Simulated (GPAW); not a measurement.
# 1T-PbSSe monolayer: work function by functional and basis, part 2 of 2

Wanted: work functions and dipole of 1T-PbSSe monolayer, with the cost of each level.

GPAW 26.7.0; GPAW, PAW setups; layer in a repeated cell with vacuum, relaxation of atoms and in-plane cell (the session's first sound run).

So far, upper work function (eV): step 3 (the slab's potential, PBE, GPAW) 6.26; step 4 (RPBE) 6.18; step 5 (GPAW, PAW setups) 6.49.

### Step 6. Self-consistent run: xc = "LDA"

Level of this step: GPAW, PAW setups; slab in vacuum (GPAW).

The same geometry under LDA, to see how far the functional moves the levels against the vacuum.

Input file run.py:

```python
import json
import numpy as np
from ase import Atoms
from gpaw import GPAW, PW

slab = Atoms(
    ['Se', 'Pb', 'S'],
    positions=[
        [1.96132, 1.13237, 7.00000],
        [-0.00000, 0.00000, 8.68540],
        [0.00000, 2.26472, 10.20889]],
    cell=[[3.92262, 0.0, 0.0], [-1.96131, 3.39709, 0.0], [0.0, 0.0, 17.2089]],
    pbc=[True, True, False])

slab.calc = GPAW(mode=PW(400), xc='LDA', kpts={'size': (9, 9, 1), 'gamma': True},
                 occupations={'name': 'fermi-dirac', 'width': 0.05}, nbands='200%',
                 convergence={'density': 1e-05}, maxiter=200,
                 poissonsolver={'dipolelayer': 'xy'},
                 symmetry={'tolerance': 1e-3}, txt='slab.txt')
result = {}
energy = slab.get_potential_energy()
fermi = slab.calc.get_fermi_level()
v = slab.calc.get_electrostatic_potential().mean((0, 1)) - fermi
n = slab.calc.get_pseudo_density().mean((0, 1))
L = slab.cell[2, 2]
z = np.arange(len(v)) * L / len(v)
low, high = slab.positions[:, 2].min(), slab.positions[:, 2].max()
below, above = np.interp([low - 4.8, high + 4.8], z, v)
slopes = [np.interp(x, z, np.gradient(v, z)) for x in (low - 4.8, high + 4.8)]
eps = np.array([[slab.calc.get_eigenvalues(k, s) for k in range(len(slab.calc.get_ibz_k_points()))]
                for s in range(slab.calc.get_number_of_spins())]) - fermi
top, bottom = eps[eps < 0].max(), eps[eps > 0].min()
dipole = slab.get_dipole_moment()[2]
print(f'energy {energy:.4f} eV, Fermi level {fermi:.4f} eV, dipole {dipole:.5f} e A')
print(f'potential 4.8 A off the faces, from the Fermi level: lower {below:.4f} eV, upper {above:.4f} eV')
print(f'slope of the potential there: lower {slopes[0]:.5f}, upper {slopes[1]:.5f} eV/A')
print(f'nearest levels on the mesh: {top:.4f} and {bottom:.4f} eV')
print('magnetic moment', round(slab.get_magnetic_moment(), 3))
result.update(energy=energy, fermi=fermi, dipole=dipole, below=below, above=above, slopes=slopes, edges=[top, bottom],
              z=z.tolist(), v=v.tolist(), n=n.tolist(), positions=slab.positions.tolist(),
              forces=slab.get_forces(apply_constraint=False).tolist(), moments=slab.get_magnetic_moments().tolist())
json.dump(result, open('result.json', 'w'))
```

On the command line:

```bash
$ OMP_NUM_THREADS=1 OPENBLAS_NUM_THREADS=1 python run.py
```

The program printed:

```text
energy -12.9644 eV, Fermi level -2.5896 eV, dipole -0.02412 e A
potential 4.8 A off the faces, from the Fermi level: lower 6.1609 eV, upper 6.4891 eV
slope of the potential there: lower -0.00013, upper 0.00006 eV/A
nearest levels on the mesh: -0.1172 and 0.1164 eV
magnetic moment 0.0
```

Wall time 19 s (1 thread of Arm Neoverse V2, shared host); peak memory 0.19 GiB.

Numbers from this step:

```yaml
dipole_along_the_normal: -0.02412 e·Å
levels_nearest_the_fermi_level_on_the_mesh: -0.1172, 0.1164 eV from the Fermi level
upper_work_function: 6.489 eV
lower_work_function: 6.161 eV
```

The electrostatic potential energy of an electron (without an applied field's), less the Fermi level, planar mean by z:

z (Å), electrostatic potential energy of an electron (without an applied field's), less the Fermi level, planar mean (eV) and a bar from the least value:
```
        0        6.3 ##############################
        1        6.2 #############################
        2        6.2 #############################
        3        6.2 #############################
        4        6.2 #############################
        5        6.1 #############################
        6        4.1 ##########################
        7      -12.4 
        8       -4.0 #############
        9      -11.5 #
       10       -8.4 ######
       11        3.5 #########################
       12        6.4 ##############################
       13        6.5 ##############################
       14        6.5 ##############################
       15        6.5 ##############################
       16        6.5 ##############################
       17        6.4 ##############################
```

The upper face's work function is 6.489 eV, against 6.264 eV in the first plane-wave PBE run at this geometry.

### Step 7. Self-consistent run: xc = "revPBE"

The same geometry under revPBE, to see how far the functional moves the levels against the vacuum.

run.py: that of step 6 with these lines changed.

```diff
@@ -14,3 +14,3 @@
 
-slab.calc = GPAW(mode=PW(400), xc='LDA', kpts={'size': (9, 9, 1), 'gamma': True},
+slab.calc = GPAW(mode=PW(400), xc='revPBE', kpts={'size': (9, 9, 1), 'gamma': True},
                  occupations={'name': 'fermi-dirac', 'width': 0.05}, nbands='200%',
```

The program printed:

```text
energy -10.4718 eV, Fermi level -2.2396 eV, dipole -0.02702 e A
potential 4.8 A off the faces, from the Fermi level: lower 5.8038 eV, upper 6.1713 eV
slope of the potential there: lower -0.00014, upper 0.00007 eV/A
nearest levels on the mesh: -0.1803 and 0.1817 eV
magnetic moment 0.0
```

Run time: 20 s. Hardware: 1 thread; peak memory 0.2 GiB.

Numbers from this step:

```
dipole along the normal                    : -0.02702 e·Å
levels nearest the Fermi level on the mesh : -0.1803, 0.1817 eV from the Fermi level
upper work function                        : 6.171 eV
lower work function                        : 5.804 eV
```

The upper face's work function is 6.171 eV, against 6.264 eV in the first plane-wave PBE run at this geometry.

### Step 8. Self-consistent run: xc = "vdW-DF2"

The same geometry under vdW-DF2, to see how far the functional moves the levels against the vacuum (the van der Waals functionals take revPBE setups).

run.py: that of step 7 with these lines changed.

```diff
@@ -14,3 +14,3 @@
 
-slab.calc = GPAW(mode=PW(400), xc='revPBE', kpts={'size': (9, 9, 1), 'gamma': True},
+slab.calc = GPAW(mode=PW(400), xc='vdW-DF2', kpts={'size': (9, 9, 1), 'gamma': True},
                  occupations={'name': 'fermi-dirac', 'width': 0.05}, nbands='200%',
```

The program printed:

```text
energy -272.3918 eV, Fermi level -2.5748 eV, dipole -0.02977 e A
potential 4.8 A off the faces, from the Fermi level: lower 6.2536 eV, upper 6.6584 eV
slope of the potential there: lower -0.00039, upper 0.00017 eV/A
nearest levels on the mesh: -0.1369 and 0.1394 eV
magnetic moment 0.0
```

It took 27 s on 1 thread; peak memory 0.37 GiB.

This step gave:

| Property | Result |
| --- | --- |
| dipole along the normal | -0.02977 e·Å |
| levels nearest the Fermi level on the mesh | -0.1369, 0.1394 eV from the Fermi level |
| upper work function | 6.658 eV |
| lower work function | 6.254 eV |

The upper face's work function is 6.658 eV, against 6.264 eV in the first plane-wave PBE run at this geometry.

### Step 9. Real-space grid: mode = "fd"

A real-space grid is a second complete basis, so it checks the plane-wave result.

run.py: that of step 8 with these lines changed.

```diff
@@ -3,3 +3,3 @@
 from ase import Atoms
-from gpaw import GPAW, PW
+from gpaw import GPAW
 
@@ -14,3 +14,3 @@
 
-slab.calc = GPAW(mode=PW(400), xc='vdW-DF2', kpts={'size': (9, 9, 1), 'gamma': True},
+slab.calc = GPAW(mode='fd', h=0.18, xc='PBE', kpts={'size': (9, 9, 1), 'gamma': True},
                  occupations={'name': 'fermi-dirac', 'width': 0.05}, nbands='200%',
```

The program printed:

```text
energy -11.3457 eV, Fermi level -6.0809 eV, dipole -0.02660 e A
potential 4.8 A off the faces, from the Fermi level: lower 5.9003 eV, upper 6.2615 eV
slope of the potential there: lower -0.00009, upper 0.00005 eV/A
nearest levels on the mesh: -0.1622 and 0.1638 eV
magnetic moment 0.0
```

Wall time 85 s (1 thread); peak memory 0.5 GiB.

This step gave:

| Item | Value |
| --- | --- |
| dipole along the normal | -0.02660 e·Å |
| levels nearest the Fermi level on the mesh | -0.1622, 0.1638 eV from the Fermi level |
| upper work function | 6.261 eV |
| lower work function | 5.900 eV |

Table of electrostatic potential energy of an electron (without an applied field's), less the Fermi level, planar mean by z:

z (Å), electrostatic potential energy of an electron (without an applied field's), less the Fermi level, planar mean (eV) and a bar from the least value:
```
      0.0        6.1 ##############################
      0.5        5.9 #############################
      1.0        5.9 #############################
      1.5        5.9 #############################
      2.0        5.9 #############################
      2.5        5.9 #############################
      3.0        5.9 #############################
      3.5        5.9 #############################
      4.0        5.9 #############################
      4.5        5.9 #############################
      5.0        5.8 #############################
      5.5        5.4 #############################
      6.0        3.9 ###########################
      6.5       -2.4 #################
      7.0      -12.7 ###
      7.5       -4.6 ##############
      8.0       -4.3 ###############
      8.5      -14.5 
      9.0      -11.9 ####
      9.5       -3.6 ################
     10.0       -8.7 ########
     10.5       -5.4 #############
     11.0        3.3 ##########################
     11.5        5.6 #############################
     12.0        6.1 ##############################
     12.5        6.2 ##############################
     13.0        6.3 ##############################
     13.5        6.3 ##############################
     14.0        6.3 ##############################
     14.5        6.3 ##############################
     15.0        6.3 ##############################
     15.5        6.3 ##############################
     16.0        6.3 ##############################
     16.5        6.3 ##############################
     17.0        6.3 ##############################
```

The upper face's work function is 6.261 eV, against 6.264 eV in the first plane-wave PBE run at this geometry.

### Step 10. Atomic orbitals: mode = "lcao"

Atom-centred orbitals end a few angstrom from the surface, which tests how much the density's tail matters.

run.py: that of step 9 with these lines changed.

```diff
@@ -14,4 +14,4 @@
 
-slab.calc = GPAW(mode='fd', h=0.18, xc='PBE', kpts={'size': (9, 9, 1), 'gamma': True},
-                 occupations={'name': 'fermi-dirac', 'width': 0.05}, nbands='200%',
+slab.calc = GPAW(mode='lcao', basis='dzp', h=0.18, xc='PBE', kpts={'size': (9, 9, 1), 'gamma': True},
+                 occupations={'name': 'fermi-dirac', 'width': 0.05}, nbands='120%',
                  convergence={'density': 1e-05}, maxiter=200,
```

The program printed:

```text
energy -10.3458 eV, Fermi level -5.9106 eV, dipole -0.03087 e A
potential 4.8 A off the faces, from the Fermi level: lower 5.7011 eV, upper 6.1202 eV
slope of the potential there: lower 0.00000, upper 0.00000 eV/A
nearest levels on the mesh: -0.1762 and 0.1721 eV
magnetic moment 0.0
```

It took 21 s on 1 thread; peak memory 0.27 GiB.

Numbers from this step:

| Item | Value |
| --- | --- |
| dipole along the normal | -0.03087 e·Å |
| levels nearest the Fermi level on the mesh | -0.1762, 0.1721 eV from the Fermi level |
| upper work function | 6.120 eV |
| lower work function | 5.701 eV |

Electrostatic potential energy of an electron (without an applied field's), less the Fermi level, planar mean against z:

| z (Å) | electrostatic potential energy of an electron (without an applied field's), less the Fermi level, planar mean (eV) |
| --- | --- |
| 0.0 | 5.91 |
| 0.5 | 5.70 |
| 1.0 | 5.70 |
| 1.5 | 5.70 |
| 2.0 | 5.70 |
| 2.5 | 5.70 |
| 3.0 | 5.70 |
| 3.5 | 5.70 |
| 4.0 | 5.70 |
| 4.5 | 5.70 |
| 5.0 | 5.66 |
| 5.5 | 5.37 |
| 6.0 | 3.86 |
| 6.5 | -2.39 |
| 7.0 | -12.8 |
| 7.5 | -4.74 |
| 8.0 | -4.47 |
| 8.5 | -14.6 |
| 9.0 | -12.1 |
| 9.5 | -3.74 |
| 10.0 | -8.74 |
| 10.5 | -5.42 |
| 11.0 | 3.28 |
| 11.5 | 5.61 |
| 12.0 | 6.05 |
| 12.5 | 6.12 |
| 13.0 | 6.12 |
| 13.5 | 6.12 |
| 14.0 | 6.12 |
| 14.5 | 6.12 |
| 15.0 | 6.12 |
| 15.5 | 6.12 |
| 16.0 | 6.12 |
| 16.5 | 6.12 |
| 17.0 | 6.12 |

The upper face's work function is 6.120 eV, against 6.264 eV in the first plane-wave PBE run at this geometry.

### Step 11. The ladder

Times are for 1 thread of Arm Neoverse V2, shared host. The runs compared:

```
no.         run  upper work function (eV)  lower work function (eV)  time  memory (GiB)
  1          pw                     6.264                     5.902  20 s           0.2
  2        RPBE                     6.177                     5.805  20 s           0.2
  3  optPBE vdW                     6.485                     6.110  27 s          0.37
  4         LDA                     6.489                     6.161  19 s          0.19
  5      revPBE                     6.171                     5.804  20 s           0.2
  6     vdW DF2                     6.658                     6.254  27 s          0.37
  7          fd                     6.261                     5.900  85 s           0.5
  8        lcao                     6.120                     5.701  21 s          0.27
```

### Step 12. Side by side

Results and costs are gathered.

This step: comparison of work functions, dipole and cost (GPAW 26.7.0).

Ladder, by row:

```
      step  code  work function, upper (eV)  work function, lower (eV)  dipole (e Å)  wall time (s)  peak memory (GiB)  threads
        pw  GPAW                      6.264                      5.902      -0.02659          20.01                0.2        1
      RPBE  GPAW                      6.177                      5.805      -0.02737          20.02                0.2        1
optPBE-vdW  GPAW                      6.485                       6.11      -0.02762          27.46               0.37        1
       LDA  GPAW                      6.489                      6.161      -0.02412          19.26               0.19        1
    revPBE  GPAW                      6.171                      5.804      -0.02702          19.91                0.2        1
   vdW-DF2  GPAW                      6.658                      6.254      -0.02977          27.25               0.37        1
        fd  GPAW                      6.261                        5.9       -0.0266          84.74                0.5        1
      lcao  GPAW                       6.12                      5.701      -0.03087          21.24               0.27        1
```

### Step 13. Summary of results

| Item | Value |
| --- | --- |
| work function, upper and lower face | 6.264 and 5.902 eV |
| dipole along the normal | -0.0266 e Å |

**Reading.** With plane waves and PBE the work function is 6.26 eV on the upper face and 5.90 eV on the lower. The two faces differ by 0.36 eV, the step that the slab's dipole makes (e p/(ε0 A) gives 0.36 eV), so the dipole layer is needed. Over the sound runs of the table the upper face's work function spans 6.120 (lcao) to 6.658 eV (vdW-DF2). Atomic orbitals miss the plane-wave value by -0.14 eV, since they describe the tail of the density in the vacuum poorly. The starting lattice was a guess from atomic radii; the relaxation moved it by 11 %. The relaxation of atoms and cell ran in a fully periodic cell without the dipole layer, so the atoms of this polar layer felt a small spurious field. The layer's cell and atoms come from the relaxation; spin-orbit coupling and temperature are left out.

[Logs are printed without paths, hosts, clocks, repeated set-up lines and the standing remarks that a program may print on its own settings, such as how far it seeks lower states.]

[Hosts, paths, dates, database ids (printed as entryN), source tags and the programs' standing remarks are cut or masked in the printed files.]
